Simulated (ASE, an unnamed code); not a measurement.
# How settings change the result for Σ19 (111) twist boundary in ZnCu (456 atoms), part 2 of 2

One fixed geometry of Σ19 (111) twist boundary in ZnCu (456 atoms) is solved on a ladder of settings. A setting counts as converged where the r.m.s. difference of forces stays under 1 % of the r.m.s. force.

unnamed code; Kohn-Sham DFT, PBE, PAW (set soft_2), plane waves.

The cell: 228 Cu and 228 Zn. The host structure and its lattice constant were typed by rule, without a check against the phase diagram. Only the Γ point is sampled, in a cell whose shortest periodic width is 16 Å.

So far. Step 7 (Accuracy high): Forces differ from the reference by 0.002 meV/Å r.m.s., 9.0e-4 % of their size. Step 8 (Dispersion D4): Forces differ from the reference by 21 meV/Å r.m.s., 9.8 % of their size; the pressure by -4.2 GPa.

### Step 10. The reference in detail (continued)

Planar average of the electrostatic potential energy along the normal, with the Fermi level as zero, after a running mean with a triangular window 4 Å wide at its base:

```
height (Å)  potential energy (eV)
       0.0                  -4.11
       0.7                  -6.49
       1.3                  -7.60
       2.0                  -8.04
       2.6                  -8.04
       3.4                  -8.05
       3.9                  -8.01
       4.7                  -7.98
       5.3                  -7.95
       6.0                  -7.92
       6.6                  -8.00
       7.3                  -8.03
       8.0                  -7.73
       8.6                  -6.69
       9.3                  -4.24
       9.9                  -2.25
      10.7                  -1.42
      11.2                  -2.63
      12.0                  -5.22
      12.6                  -6.84
      13.3                  -7.84
      13.9                  -8.02
      14.6                  -8.05
      15.2                  -8.02
      15.9                  -7.94
      16.6                  -7.96
      17.2                  -7.98
      18.0                  -8.02
      18.5                  -8.05
      19.3                  -7.94
      19.9                  -7.51
      20.6                  -5.79
      21.2                  -3.67
      21.9                  -1.58
      22.5                  -1.52
      23.2                  -3.58
```

Forces differ by site in this geometry: Cu atoms with 9 neighbours bear 0.43 eV/Å on average, against 0.22 eV/Å for those with 14.

### Step 11. Local order

Bonds and neighbours are counted at the geometry of the runs.

Density 7.30 g/cm³, 14.67 Å³ an atom.

g(r), total and by pair (bins of 0.1 Å):

```
r (Å)  total  Cu-Cu  Cu-Zn  Zn-Zn
 2.25   0.00   0.00   0.00   0.00
 2.35   0.05   0.00   0.09   0.00
 2.45   0.41   0.00   0.82   0.00
 2.55  11.60   0.00  23.20   0.00
 2.65   0.61   0.00   1.22   0.00
 2.75   0.07   0.00   0.14   0.00
 2.85   0.30   0.59   0.00   0.62
 2.95   6.13  12.30   0.01  12.20
 3.05   0.33   0.54   0.10   0.60
 3.15   0.05   0.02   0.05   0.06
 3.25   0.06   0.10   0.04   0.08
 3.35   0.10   0.11   0.10   0.07
 3.45   0.08   0.15   0.00   0.15
 3.55   0.04   0.05   0.02   0.07
 3.65   0.04   0.05   0.05   0.02
 3.75   0.10   0.12   0.07   0.16
 3.85   0.07   0.07   0.08   0.07
 3.95   0.06   0.10   0.01   0.10
 4.05   0.14   0.15   0.14   0.15
 4.15   5.78  11.70   0.19  11.10
 4.25   1.07   1.79   0.05   2.40
 4.35   0.18   0.15   0.22   0.15
 4.45   0.13   0.06   0.21   0.05
 4.55   0.07   0.02   0.09   0.07
 4.65   0.07   0.10   0.07   0.04
 4.75   0.17   0.06   0.29   0.06
 4.85   5.47   0.10  10.80   0.10
 4.95   3.57   0.17   6.94   0.23
 5.05   1.17   2.32   0.04   2.26
 5.15   1.78   3.48   0.08   3.47
 5.25   0.22   0.15   0.26   0.18
 5.35   0.17   0.17   0.17   0.19
 5.45   0.13   0.24   0.04   0.21
 5.55   0.10   0.08   0.10   0.11
 5.65   0.12   0.21   0.03   0.20
 5.75   0.27   0.28   0.28   0.22
 5.85   0.90   1.52   0.31   1.47
 5.95   0.87   1.39   0.30   1.47
 6.05   0.16   0.11   0.20   0.12
 6.15   0.17   0.17   0.17   0.17
 6.25   0.24   0.27   0.22   0.26
 6.35   0.91   0.11   1.70   0.12
 6.45   4.27   0.10   8.44   0.11
 6.55   2.60   5.13   0.16   4.94
```

Neighbours by pair of elements; one cutoff, the widest of the pairs' first minima of g(r), serves all pairs of this metal (cutoffs were set anew for this text, so counts can differ from the run's own analysis):

```
pair A-B  cutoff (Å)  bonds  mean length (Å)  spread (Å)  shortest (Å)  B about A  A about B
   Cu-Cu        3.33    577             2.95       0.043          2.87       5.06       5.06
   Cu-Zn        3.33   1642             2.56       0.076          2.36       7.20       7.20
   Zn-Zn        3.33    577             2.95       0.041          2.87       5.06       5.06
```

How many atoms have how many bonded neighbours:

```
element  mean  7   8   9  10  11  13   14
     Cu  12.3  1  24  10  34   7  38  114
     Zn  12.3  0  24  13  32   7  38  114
```

For some of the pairs, g(r) has its first main peak near 2.95 Å (Cu-Cu), 2.55 Å (Cu-Zn) and 2.95 Å (Zn-Zn). Counting bonds as in the table, 50 % of Cu atoms have 14 and 50 % of Zn atoms have 14 bonded neighbours.

Local excerpt of 13 atoms (numbers count through the whole input) about Zn186, which bears the longest force; x, y, z are measured from there.

```
 atom      x      y      z  distance (Å)  bonds     Fx     Fy  Fz (eV/Å)
Zn186   0.00   0.00   0.00          0.00      8  -0.11   0.10       0.91
Cu185   0.02   0.00  -2.50          2.50     14  -0.01  -0.10      -0.26
Cu217   2.37   0.24  -0.80          2.51     10   0.21   0.19       0.03
Cu123  -0.95  -2.19  -0.81          2.52     11  -0.09  -0.27       0.17
Cu193  -1.42   1.93  -0.84          2.54     10   0.03   0.01       0.27
Cu305  -0.47   1.34   2.32          2.72      8  -0.01  -0.09      -0.32
Zn136  -2.37  -0.29  -1.66          2.91     13  -0.21   0.04       0.29
Zn118   1.43  -1.93  -1.65          2.91     13   0.02  -0.15       0.15
Zn184   0.93   2.20  -1.67          2.92     13   0.25   0.01       0.21
Cu251  -0.92  -2.81   2.32          3.76      9   0.02   0.07      -0.46
Zn408  -1.91  -0.60   3.23          3.80     10   0.17  -0.03      -0.65
Zn444   1.96   1.07   3.17          3.87     10  -0.11   0.04      -0.47
Cu297   2.90  -1.15   2.35          3.91      8  -0.03   0.05      -0.06
```

The column of bonds counts only the pairs Cu-Cu within 3.33 Å, Cu-Zn within 3.33 Å, Zn-Zn within 3.33 Å; other neighbours, such as metal atoms beside each other in a compound, aren't counted, and periodic images can show an atom twice.

### Step 12. Outcome

```
free energy per atom        : -4972.0316 eV/atom
density                     : 7.297 g/cm³
pressure                    : -1.188 GPa
r.m.s. force component      : 0.2174 eV/Å
wall time of the 7 DFT runs : 2.8 min
```

In words: Tightening the reference moves its forces by 9.0e-4 % with the preset high at the same cutoff, within the tolerance. No finished run tests a higher cutoff or a denser k-mesh on its own, so convergence there is open, and in a cell without a clear gap sampling can be the largest error. Of the other numerical variants, support functions medium (0.91 %) stays within 1 % of the reference; cutoff 250 eV (20 %) and cutoff 200 eV (46 %) lie over 1 %. Among the changes of functional, dispersion, potentials or spin set against this reference, functional r2SCAN (500 eV) moves the forces most, by 56 meV/Å r.m.s. (26 %). At 456 atoms the run with support functions medium takes roughly 2.3 times the time of plane waves (whose run also made extra analyses, so the like-for-like ratio is larger), in 23 SCF cycles against 11. Differences between support functions and plane waves include what basis error the plane-wave run still has.

68 levels are partly filled, by over 2 % (at Γ alone), as in a metal. Forces differ by site in this geometry: Cu atoms with 9 neighbours bear 0.43 eV/Å on average, against 0.22 eV/Å for those with 14. Counting bonds as in the table, 50 % of Cu atoms have 14 and 50 % of Zn atoms have 14 bonded neighbours.

Caveats: The geometry was built by rule, was displaced at random and isn't relaxed at this level: its force components are 0.22 eV/Å r.m.s.

Wall times in the study that this comes from, which may hold more runs than are used here (unnamed code, ZnCu, 456 atoms, k-mesh 1×1×1), all on 1 × NVIDIA GB200 with 32 threads of Arm Neoverse V2, shared host:

| run | level | cutoff | runs | wall time |
| --- | --- | --- | --- | --- |
| SCF and DOS | PBE | 420 eV | 2 | 21 s each |
| SCF and DOS | r2SCAN | 500 eV | 1 | 33 s |
| SCF and DOS | PBE, medium-accuracy support functions | 420 eV | 1 | 49 s |
| SCF and DOS (altered settings) | PBE | 250 eV | 1 | 13 s |
| SCF and DOS (altered settings) | PBE | 200 eV | 1 | 12 s |
| SCF and DOS | PBE+D4 | 420 eV | 1 | 21 s |

[Logs are printed without paths, hosts, clocks, repeated set-up lines and the standing remarks that a program may print on its own settings, such as how far it seeks lower states.]

[Hosts, paths, dates, database ids (printed as entryN), source tags and the programs' standing remarks are cut or masked in the printed files.]
